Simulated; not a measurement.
# Pb/ZrS2/Y under bias, part 3 of 5

Aim: the current through Pb/ZrS2/Y at finite bias, with the potential solved under that bias. The lower electrode is Pb fcc(111), the upper one Y hcp(0001); the barrier is ZrS2 1T layers (two layers in the relaxed core). In the first transport cell, after relaxation, the nearest pair of electrode and barrier is Pb–S at 3.45 Å, at a slant, too long for a bond, at the lower face and Y–S at 2.66 Å, along the normal, at the upper one. A gap without bonds adds to the barrier. All share a net of side 3.557 Å, which strains the lower electrode by +0.0 %, the upper one by -2.8 % and the barrier by -3.1 %, against typed lattice constants near PBE's. The first steps treat the bulk electrodes alone.

PBE+D3(BJ) DFT, plane waves, PAW files (the session's first sound run).

So far. Step 4 (Relaxation): The largest force component on a free atom ends at 0.021 eV/Å. At one or more of this run's solves the program warned of density in the dipole ramp over its bound, where dipole, forces and levels can be off.

**5. Current under bias**

This step: PBE DFT, plane waves, PAW files; current against voltage, self-consistent between two reservoirs.

System of this step: Pb/ZrS2/Y. The cell holds 26 atoms: 9 Pb, 4 S, 2 Zr and 11 Y. Its edges and angles: a = 3.557 Å, b = 3.557 Å, c = 79.068 Å, α = 90.0°, β = 90.0°, γ = 120.0°. Regions: left electrode, 9 atoms (9 Pb); barrier, 6 atoms (4 S and 2 Zr); right electrode, 11 atoms (11 Y). Vacuum lies along c.

Under bias the potential drop changes the barrier, so density and potential are solved anew at each voltage between two reservoirs. The leads must hold the reservoirs as well as the screening charge.

Input file input.yaml:

```yaml
crystal:
  lattice:
    - [3.557, 0.0, 0.0]
    - [-1.7785, 3.0804523613, 0.0]
    - [0.0, 0.0, 79.0676572614]
  atoms:
    - { symbol: Pb, position: [0.33333333, 0.66666667, 0.0885317745] }
    - { symbol: Pb, position: [0.66666667, 0.33333333, 0.1241036032] }
    - { symbol: Pb, position: [0.0, 0.0, 0.1596754319] }
    - { symbol: Pb, position: [0.33333333, 0.66666667, 0.1952472606] }
    - { symbol: Pb, position: [0.66666667, 0.33333333, 0.2308190893] }
    - { symbol: Pb, position: [0.0, 0.0, 0.266390918] }
    - { symbol: Pb, position: [0.33333333, 0.66666667, 0.3019627467] }
    - { symbol: Pb, position: [0.66666667, 0.33333333, 0.3375345754] }
    - { symbol: Pb, position: [0.0, 0.0, 0.3731700161] }
    - { symbol: S, position: [0.33333333, 0.66666667, 0.408206553] }
    - { symbol: Zr, position: [0.0, 0.0, 0.4278065227] }
    - { symbol: S, position: [0.66666667, 0.33333333, 0.4465822751] }
    - { symbol: S, position: [0.33333333, 0.66666667, 0.4813074844] }
    - { symbol: Zr, position: [0.0, 0.0, 0.4999587792] }
    - { symbol: S, position: [0.66666667, 0.33333333, 0.5200387124] }
    - { symbol: "Y", position: [0.66666667, 0.33333333, 0.5536880434] }
    - { symbol: "Y", position: [0.33333333, 0.66666667, 0.5892487189] }
    - { symbol: "Y", position: [0.66666667, 0.33333333, 0.6250508863] }
    - { symbol: "Y", position: [0.33333333, 0.66666667, 0.6608530537] }
    - { symbol: "Y", position: [0.66666667, 0.33333333, 0.6966552211] }
    - { symbol: "Y", position: [0.33333333, 0.66666667, 0.7324573885] }
    - { symbol: "Y", position: [0.66666667, 0.33333333, 0.7682595559] }
    - { symbol: "Y", position: [0.33333333, 0.66666667, 0.8040617233] }
    - { symbol: "Y", position: [0.66666667, 0.33333333, 0.8398638907] }
    - { symbol: "Y", position: [0.33333333, 0.66666667, 0.8756660581] }
    - { symbol: "Y", position: [0.66666667, 0.33333333, 0.9114682255] }
kpoints:
  mp_grid: { grid: [12, 12, 1] }
scf:
  occupations: { method: fermi_dirac, width: 0.1 }
  max_iter: 150
hamiltonian:
  xc: pbe
output:
  current_voltage:
    bias: [0.3, 1.5, -0.3, -1.5]
    kmesh: [18, 18]
    leads: [[3, 4], [20, 22]]
    electrode_ends: [8, 15]
  write_potential: true
  write_density: true
  volumetric_format: npy
  elf: true
```

Launch:

```
dft run input.yaml --threads 4 --pin off --max-ram 16384MiB --backend cpu --events-out ev --progress --plain --runs-dir out
```

Numbers of over 12 decimals in the logs are rounded to 6 here.

Output:

```text
[...]
Crystal: 26 atoms, lattice volume = 866.358 Å³
Basis set: ecut = 420 eV, 16747 PW (Γ)
Bands: 177, of which v1, the nominal top of the filled ones, is band 148 counted from 1 (147 counted from 0)
Symmetry: 6 space group operations
[...]
k-points: 19 of 144 (time reversal used)
[...]
SCF iter   1: F=—  HF=-161479.712051 eV  |F-HF|=—  |Δ(HF+E_count)|=         —  Δρ=1.50e-2  dr2=1.47e3  ethr=1.77e-3  ⟨swp⟩=7.8  Hψ=13778  notcnv=0
[...]
SCF iter  10: F=-161477.703572 eV  HF=-161477.703572 eV  |F-HF|=3.04e-8  |Δ(HF+E_count)|=  1.46e-10  Δρ=9.52e-7  dr2=5.47e-8  ethr=3.39e-11  ⟨swp⟩=8.0  Hψ=11610  notcnv=0
SCF 1 converged in 10 iterations: F = -161477.703572 eV  dr2 = 5.47e-8
[...]
bias +0 V, iteration  1: dr2 5.52e-2 eV, mean Fermi level 8.2601 eV
bias +0 V, iteration  2: dr2 1.41e-3 eV, mean Fermi level 8.2635 eV
bias +0 V, iteration  3: dr2 1.47e-4 eV, mean Fermi level 8.2637 eV
bias +0 V, iteration  4: dr2 1.81e-5 eV, mean Fermi level 8.2639 eV
bias +0 V, iteration  5: dr2 1.63e-6 eV, mean Fermi level 8.2640 eV
bias +0 V, iteration  6: dr2 2.02e-7 eV, mean Fermi level 8.2641 eV
bias +0 V, iteration  7: dr2 6.39e-8 eV, mean Fermi level 8.2642 eV
bias +0.3 V, iteration  1: dr2 1.32e2 eV, mean Fermi level 8.3474 eV
bias +0.3 V, iteration  2: dr2 1.25e1 eV, mean Fermi level 8.2987 eV
bias +0.3 V, iteration  3: dr2 2.65e-2 eV, mean Fermi level 8.2791 eV
bias +0.3 V, iteration  4: dr2 1.23e-3 eV, mean Fermi level 8.2781 eV
bias +0.3 V, iteration  5: dr2 7.26e-5 eV, mean Fermi level 8.2779 eV
bias +0.3 V, iteration  6: dr2 6.93e-6 eV, mean Fermi level 8.2779 eV
bias +0.3 V, iteration  7: dr2 9.27e-7 eV, mean Fermi level 8.2779 eV
bias +0.3 V, iteration  8: dr2 1.57e-7 eV, mean Fermi level 8.2779 eV
bias +0.3 V, iteration  9: dr2 3.90e-8 eV, mean Fermi level 8.2779 eV
bias +1.5 V, iteration  1: dr2 1.22e3 eV, mean Fermi level 8.5312 eV
bias +1.5 V, iteration  2: dr2 5.95e1 eV, mean Fermi level 8.3335 eV
bias +1.5 V, iteration  3: dr2 1.26e1 eV, mean Fermi level 8.3192 eV
bias +1.5 V, iteration  4: dr2 2.55e0 eV, mean Fermi level 8.3245 eV
bias +1.5 V, iteration  5: dr2 1.38e-2 eV, mean Fermi level 8.3281 eV
bias +1.5 V, iteration  6: dr2 1.93e-2 eV, mean Fermi level 8.3291 eV
bias +1.5 V, iteration  7: dr2 7.38e-3 eV, mean Fermi level 8.3299 eV
bias +1.5 V, iteration  8: dr2 8.93e-4 eV, mean Fermi level 8.3298 eV
bias +1.5 V, iteration  9: dr2 6.82e-5 eV, mean Fermi level 8.3299 eV
bias +1.5 V, iteration 10: dr2 2.82e-5 eV, mean Fermi level 8.3299 eV
bias +1.5 V, iteration 11: dr2 1.09e-6 eV, mean Fermi level 8.3299 eV
bias +1.5 V, iteration 12: dr2 1.82e-7 eV, mean Fermi level 8.3300 eV
bias +1.5 V, iteration 13: dr2 2.65e-8 eV, mean Fermi level 8.3300 eV
bias -0.3 V, iteration  1: dr2 1.40e0 eV, mean Fermi level 8.2513 eV
bias -0.3 V, iteration  2: dr2 6.50e-2 eV, mean Fermi level 8.2451 eV
bias -0.3 V, iteration  3: dr2 7.13e-3 eV, mean Fermi level 8.2443 eV
bias -0.3 V, iteration  4: dr2 4.75e-5 eV, mean Fermi level 8.2437 eV
bias -0.3 V, iteration  5: dr2 1.31e-5 eV, mean Fermi level 8.2437 eV
bias -0.3 V, iteration  6: dr2 1.36e-6 eV, mean Fermi level 8.2437 eV
bias -0.3 V, iteration  7: dr2 7.86e-8 eV, mean Fermi level 8.2437 eV
bias -1.5 V, iteration  1: dr2 9.47e2 eV, mean Fermi level 7.9407 eV
bias -1.5 V, iteration  2: dr2 3.57e1 eV, mean Fermi level 8.1057 eV
bias -1.5 V, iteration  3: dr2 9.37e-1 eV, mean Fermi level 8.1503 eV
bias -1.5 V, iteration  4: dr2 6.94e-1 eV, mean Fermi level 8.1550 eV
[...]
bias -1.5 V, iteration  8: dr2 6.87e-1 eV, mean Fermi level 8.1805 eV
bias -1.5 V, iteration  9: dr2 2.82e-2 eV, mean Fermi level 8.1894 eV
bias -1.5 V, iteration 10: dr2 2.73e-1 eV, mean Fermi level 8.1955 eV
bias -1.5 V, iteration 11: dr2 4.11e-2 eV, mean Fermi level 8.1883 eV
bias -1.5 V, iteration 12: dr2 1.03e-1 eV, mean Fermi level 8.1934 eV
bias -1.5 V, iteration 13: dr2 1.87e-2 eV, mean Fermi level 8.1917 eV
bias -1.5 V, iteration 14: dr2 6.87e-3 eV, mean Fermi level 8.1911 eV
bias -1.5 V, iteration 15: dr2 1.31e-3 eV, mean Fermi level 8.1906 eV
bias -1.5 V, iteration 16: dr2 8.33e-6 eV, mean Fermi level 8.1903 eV
bias -1.5 V, iteration 17: dr2 5.36e-6 eV, mean Fermi level 8.1902 eV
bias -1.5 V, iteration 18: dr2 1.30e-6 eV, mean Fermi level 8.1902 eV
bias -1.5 V, iteration 19: dr2 4.15e-8 eV, mean Fermi level 8.1902 eV
transmission: 211 of 2109 steps passed
transmission: 422 of 2109 steps passed
[...]
transmission: 2109 of 2109 steps passed
WARN: The output density's exchange-correlation potential varies sharply where the density is thin. Do not read a vacuum level from v_tot or v_xc, or from such a field of the output density. On a cell that repeats whose density bears no net charge and no dipole along the vacuum's axis use v_es (v_loc + v_h of the components); under efield.dipole_correction with no amplitude use v_es + v_field, which holds any externa [...]
SCF converged after 10 iterations
Free energy (F): -161477.703572 eV
[...]
Internal energy: -161476.791039 eV  (E = F + TS)
E sigma→0 (E₀):  -161477.247305 eV
Entropy (-TS):   -0.912533 eV (-35.097 meV/atom)
Fermi energy:    8.260800 eV
[...]
--- Band table (eV; the first three rows and the last of 19) ---
  k-point 0: bands = [... 144 lower, 9.0689, 9.0689, 9.0921, 9.1637, 9.2741, 9.4321, 9.6044, 9.7988, ... 25 higher]
  k-point 1: bands = [... 144 lower, 9.0363, 9.1068, 9.1480, 9.2476, 9.3097, 9.4064, 9.5496, 9.6745, ... 25 higher]
  k-point 2: bands = [... 144 lower, 8.8411, 9.0405, 9.0582, 9.1289, 9.1561, 9.2039, 9.2435, 9.3715, ... 25 higher]
  k-point 18: bands = [... 144 lower, 7.7159, 7.7442, 7.7741, 7.7780, 7.7849, 7.8351, 7.8355, 7.8375, ... 25 higher]
--- Current–voltage curve ---
  leads      : [3, 4] from 7.00 to 29.51 and [20, 22] from 46.59 to 72.07 Å, reservoirs outside 21.32 and 55.85
  electrodes : end at 29.51 and 43.78 Å
  density    : 273 bands, filled at a thermal energy of 1.000e-1 eV; current at 300 K
  bias (V)   current (A)   every other point   every other energy   edges, levels   drop (V)   electrons moved   misfit (meV)   iterations
        +0      0.0000e0            0.0000e0             0.0000e0        0.0000e0     +0.000            0.00e0           20.7   7
      +0.3     1.1491e-6           1.2481e-6            1.1401e-6       1.9470e-7     +0.292           7.35e-3           19.0   9
[...]
-0.3    -2.8814e-6          -2.1116e-6           -2.8797e-6      4.3227e-10     -0.280          -3.70e-3           22.6   7
      -1.5    -1.2672e-6          -1.3061e-6           -1.2578e-6       1.2049e-9     -1.481          -4.25e-2           17.3   19
  At 0 V the conductance is 8.0586e-6 S, 7.3546e13 S/m².
  At 1.5, -1.5 V, more electrons lie in bound states, which couple to no lead and are filled by their side, than have moved since 0 V: before a thin film that holds them the field can be low. See output.current_voltage.electrode_ends.
```

The job ended after 59 min (4 threads of Arm Neoverse V2, shared host; peak memory 7.7 GiB).

In the SCF lines HF is the Harris–Foulkes energy and dr2 the Hartree energy of the density residual, in eV; the loop may stop once dr2 is under the threshold and the program's other checks hold. Hψ counts applications of the Hamiltonian.

This run has no spin polarisation although its electron count is odd.

This step gave:

```yaml
free_energy: -161477.7036 eV
fermi_energy: 8.261 eV
conductance_at_zero_bias: 7.35e13 S/m²
```

Checks by voltage:

```csv
bias (V),current density (ampere/m²),current on every other mesh point (ampere),drop across the junction (V),electrons moved,electrons in bound states,"misfit, lower lead (eV)","misfit, upper lead (eV)",iterations
-1.5,-1.16e13,-1.31e-6,-1.481,-0.0425,0.1199,0.01438,0.01731,19
-0.3,-2.63e13,-2.11e-6,-0.2797,-0.003704,1.13e-4,0.02259,0.01688,7
0,0,0,0,0,0,0.02074,0.0171,7
0.3,1.05e13,1.25e-6,0.2918,0.007355,4.35e-4,0.01896,0.01884,9
1.5,2.37e13,2.42e-6,1.475,0.04319,0.1945,0.01776,0.03998,13
```

Cell area 10.957 Å^2. Current through one cell against bias:

```csv
bias (V),current through one cell (μA)
-1.50,-1.27
-0.30,-2.88
0.00,0
0.30,1.15
1.50,2.59
```

Bias 0 V. Transmission and channels, zone mean against energy, zero at the mean Fermi level:

```csv
energy (eV),transmission,"channels, left","channels, right"
-0.259,0.0675,1.26,0.972
-0.233,0.0690,1.30,1.01
-0.207,0.0690,1.34,1.10
-0.181,0.0723,1.30,1.18
-0.155,0.0806,1.30,1.21
-0.129,0.0850,1.32,1.25
-0.103,0.0865,1.35,1.32
-0.078,0.0877,1.35,1.44
-0.052,0.0845,1.35,1.38
-0.026,0.102,1.39,1.34
0.000,0.111,1.39,1.38
0.026,0.109,1.39,1.49
0.052,0.109,1.35,1.41
0.078,0.116,1.39,1.41
0.103,0.116,1.39,1.43
0.129,0.118,1.34,1.30
0.155,0.105,1.34,1.39
0.181,0.101,1.34,1.37
0.207,0.0779,1.34,1.19
0.233,0.0661,1.30,1.09
0.259,0.0536,1.30,0.870
```

Bias 1.5 V. The transmission and channels, zone mean by energy, zero at the mean Fermi level:

```csv
energy (eV),transmission,"channels, left","channels, right"
-1.034,0.0782,1.17,0.861
-0.982,0.0910,1.04,0.972
-0.931,0.100,1.00,1.18
-0.879,0.0932,0.985,1.25
-0.801,0.0497,0.892,1.42
-0.750,0.0377,0.929,1.45
-0.698,0.0402,0.966,1.46
-0.646,0.0393,1.04,1.43
-0.595,0.0311,1.04,1.43
-0.543,0.0311,1.08,1.22
-0.465,0.0173,1.02,0.870
-0.414,0.00910,1.06,0.556
-0.362,0.00686,1.13,0.389
-0.310,0.0120,1.08,0.537
-0.259,0.0202,1.08,0.556
-0.207,0.0141,1.13,0.531
-0.129,0.0181,1.24,0.494
-0.078,0.0172,1.24,0.605
-0.026,0.0174,1.24,0.648
0.000,0.0101,1.24,0.630
0.026,0.00532,1.28,0.630
0.078,0.00638,1.26,0.630
0.129,0.00510,1.26,0.611
0.207,0.00857,1.26,0.778
0.259,0.00753,1.23,0.812
0.310,0.0117,1.23,1.05
0.362,0.0142,1.23,1.05
0.414,0.0124,1.26,1.17
0.465,0.0277,1.26,1.23
0.543,0.0566,1.30,1.26
0.595,0.0446,1.30,1.45
0.646,0.0454,1.35,1.35
0.698,0.0478,1.35,1.35
0.724,0.0530,1.39,1.35
0.750,0.0516,1.39,1.35
0.801,0.0406,1.35,1.21
0.879,0.0272,1.34,1.02
0.931,0.0248,1.34,0.966
0.982,0.0285,1.30,0.867
1.008,0.0384,1.34,0.775
1.034,0.0295,1.37,0.824
```

Bias -1.5 V. Transmission and channels, zone mean against energy, zero at the mean Fermi level:

```csv
energy (eV),transmission,"channels, left","channels, right"
-1.034,0.00203,1.26,0.741
-0.957,0.00189,1.30,0.796
-0.879,0.00212,1.30,0.731
-0.827,0.00285,1.35,0.769
-0.750,0.00732,1.39,0.769
-0.672,0.0106,1.35,0.824
-0.646,0.0191,1.39,0.806
-0.595,0.0132,1.34,0.806
-0.543,0.0120,1.34,0.769
-0.465,0.00571,1.34,0.815
-0.388,0.0125,1.30,0.741
-0.362,0.0208,1.30,0.741
-0.310,0.00607,1.32,0.667
-0.259,0.00278,1.35,0.593
-0.181,0.00448,1.39,0.602
-0.103,0.00224,1.50,0.565
-0.026,0.00185,1.58,0.608
0.000,0.00331,1.56,0.664
0.026,0.00581,1.52,0.552
0.103,0.00213,1.56,0.515
0.181,0.00295,1.60,0.472
0.259,0.00462,1.63,0.565
0.310,0.00604,1.60,0.694
0.388,0.00918,1.69,0.806
0.465,0.0197,1.58,0.935
0.543,0.0201,1.65,1.18
0.595,0.0314,1.65,1.21
0.672,0.0313,1.76,1.44
0.750,0.0415,1.73,1.45
0.827,0.0640,1.80,1.41
0.879,0.0614,1.80,1.33
0.931,0.0786,1.85,1.30
0.957,0.0732,1.82,1.11
1.034,0.0934,1.88,0.722
```

Hartree potential energy less that at 0 V, planar mean against z:

```csv
z (Å),0.3 V (eV),1.5 V (eV),-0.3 V (eV),-1.5 V (eV)
0,-0.00101,3.9e-4,-0.00261,5.4e-4
5,0.149,0.748,-0.149,-0.756
10,0.163,0.811,-0.170,-0.820
15,0.162,0.811,-0.166,-0.824
20,0.159,0.802,-0.157,-0.798
25,0.157,0.798,-0.155,-0.813
30,0.156,0.789,-0.154,-0.814
35,0.116,0.656,-0.0262,-0.594
40,-0.112,-0.624,0.0922,0.635
45,-0.132,-0.667,0.118,0.670
50,-0.133,-0.676,0.122,0.672
55,-0.132,-0.678,0.120,0.672
60,-0.135,-0.680,0.127,0.675
65,-0.137,-0.684,0.130,0.676
70,-0.137,-0.685,0.129,0.676
75,-0.124,-0.613,0.118,0.622
```

ELF in the ca plane at fractional y = 0.333, with atoms of Pb and S and Y within 0.2 Å of it. It is the smooth field of the valence electrons, not physical close to the nuclei.

Ten even steps from '0' (0.01) to '9' (0.88), each cell a mean:
```
22344443322333310124552113699996102454211269
23431134322222210001111136887899400011112589
23420014322222100000000147850399600000113785
23420024322222110000001147872599500000113687
23443344322233210012331114899998201233211489
22334433222333320146763111478873014676311147
22222322223344421278984221123310037997322112
21122222223444421379984221011100048997322101
22233333223344321268873111246641026887311124
```
Columns run along c (16.0 Å, from fractional 0.32 to 0.52 of the cell), rows up along a (3.6 Å). Atoms in or near the plane, at fractional coordinates: Pb at (0.34, 0.67), S at (0.45, 0.67).

Electrostatic potential energy in the ca plane at fractional y = 0.333, with atoms of Pb and S and Y within 0.2 Å of it. With pseudopotentials it is smooth inside the atoms' cores, unlike the true potential.

Values in eV, 5 rows by 16 columns, each cell a mean:
```
 -4  -6  12  12   9   6  -8  -3   0 -26  -2   8   7   8 -10 -22
-18 -21  11  13  11   7 -22 -17 -10 -46 -15   9  10   8 -27 -43
 -5  -7  12  12   9   6 -10  -4   0 -28  -3   8   7   8 -11 -24
  6  11  12   8   4   0   8  10   8   5   8   6   0   8   7   6
  6  11  12   8   4  -1   8  11   9   6   9   6  -1   8   8   6
```
Columns run along c (16.0 Å, from fractional 0.44 to 0.64 of the cell; values clipped at the 3rd and 97th percentile), rows up along a (3.6 Å). Atoms in or near the plane, at fractional coordinates: S at (0.45, 0.67), S at (0.52, 0.67), Y at (0.55, 0.67), Y at (0.63, 0.67).

Valence density in the ca plane at fractional y = 0.333, with atoms of Pb and S and Y within 0.2 Å of it. It is the smooth field of the valence electrons, not physical close to the nuclei.

Ten steps, logarithmic in the rise over the least value, from '0' (0.02 × 1e0 e/Å³) to '9' (8.47 × 1e0 e/Å³), each cell a mean:
```
11245543111222110011222122344432001122222234
12468874211111100000111123455553100011111345
12589985311111000000000123553454100000012355
12579975211111000000001123454553100000111345
12357753211111100001111122455542100111112245
11233432111232210112222222333321001222222233
11111211112343311123333333222110012333333322
11111111112344321123443333211100012344333321
11122221112333211122333332222210012333333222
```
Columns run along c (16.0 Å, from fractional 0.32 to 0.52 of the cell), rows up along a (3.6 Å). Atoms in or near the plane, at fractional coordinates: Pb at (0.34, 0.67), S at (0.45, 0.67).

All 5 points reached self-consistency. On every other mesh point the currents change by up to 27 %. The leads' potential repeats within 40 meV.

(Part 3 of 5 ends here.)

[Logs are printed without paths, hosts, clocks, repeated set-up lines and the standing remarks that a program may print on its own settings, such as how far it seeks lower states.]

[Hosts, paths, dates, database ids (printed as entryN), source tags and the programs' standing remarks are cut or masked in the printed files.]
